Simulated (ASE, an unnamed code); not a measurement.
## 1/2<111> screw dislocation dipole in a Li-Mo solid solution (120 atoms): a reference run and its variants

The cell holds 120 atoms: 98 Li and 22 Mo. Its edges and angles: a = 33.742 Å, b = 24.397 Å, c = 2.982 Å, α = 93.5°, β = 90.0°, γ = 90.0°. It derives from Li and Mo. Bcc Li lattice (a = 3.4438 Å, the value set for the mixture), x, y, z along [11-2], [-110], [111], 4 x 5 x 1 period; two opposite 1/2<111> screw dislocations along z, half a cell apart on one glide plane, laid by the isotropic elastic field summed over images, cell tilted by half the Burgers vector; 22 of 120 Li sites given to Mo at random (lattice constant by Vegard's rule between Li and Mo); not relaxed, displaced by a Gaussian of 0.02 Å.

Geometry: as built.

Reference run: Kohn-Sham DFT, PBE, PAW (set soft_2), plane waves (unnamed code), cutoff 420 eV, k-mesh 1×1×7, methfessel-paxton smearing of 0.15 eV.

* r.m.s. force component: 0.5279 eV/Å
* pressure: -6.786 GPa
* spacing of highest filled and lowest empty level: 0.0041 eV
* SCF cycles: 11
* time: 12 min on 4 threads of Arm Neoverse V2, shared host

Q: Estimate how much each variant changes the results, and its time and memory.
- functional BLYP
- cutoff 250 eV
- Γ point alone
- support functions medium

Each row is set against the plane-wave reference (Kohn-Sham DFT, PBE, PAW (set soft_2), plane waves; r.m.s. force component 0.528 eV/Å). Energies are set beside the reference only for runs with its functional, potentials and electron count. The program adds a Pulay correction for the finite basis to its stress, so pressure follows the cutoff otherwise than in a code without one. Times are for 4 threads of Arm Neoverse V2, shared host. The reference's time includes the DOS, ELF and grids, which some other runs skip.

| run | Δ force, r.m.s. (meV/Å) | share of r.m.s. force (%) | Δ energy (meV/atom) | Δ pressure (GPa) | cycles | time | host memory (GiB) |
| --- | --- | --- | --- | --- | --- | --- | --- |
| reference | - | - | - | - | 11 | 12 min | 6.3 |
| functional BLYP | 68.6 | 13.0 | - | 0.659 | 13 | 12 min | 6.3 |
| cutoff 250 eV | 16.1 | 3.05 | 125 | -0.130 | 12 | 3.7 min | 5.1 |
| Γ point alone | 385 | 73.0 | -951 | -2.30 | 12 | 51 s | 3.1 |
| support functions medium | 0.359 | 0.0681 | -0.341 | 0.0021 | 13 | 4.6 min | 4.3 |

The change to functional BLYP moves the forces by 69 meV/Å r.m.s. (13 %). Among numerical settings the force difference runs from 0.36 meV/Å (support functions medium) to 385 meV/Å (Γ point alone). Differences between support functions and plane waves include what basis error the plane-wave run still has. The cell is under 6 Å thick along one periodic direction, so every atom has periodic images of itself close by, which move with it and show among its neighbours and in g(r).

[Hosts, paths, dates, database ids (printed as entryN), source tags and the programs' standing remarks are cut or masked in the printed files.]
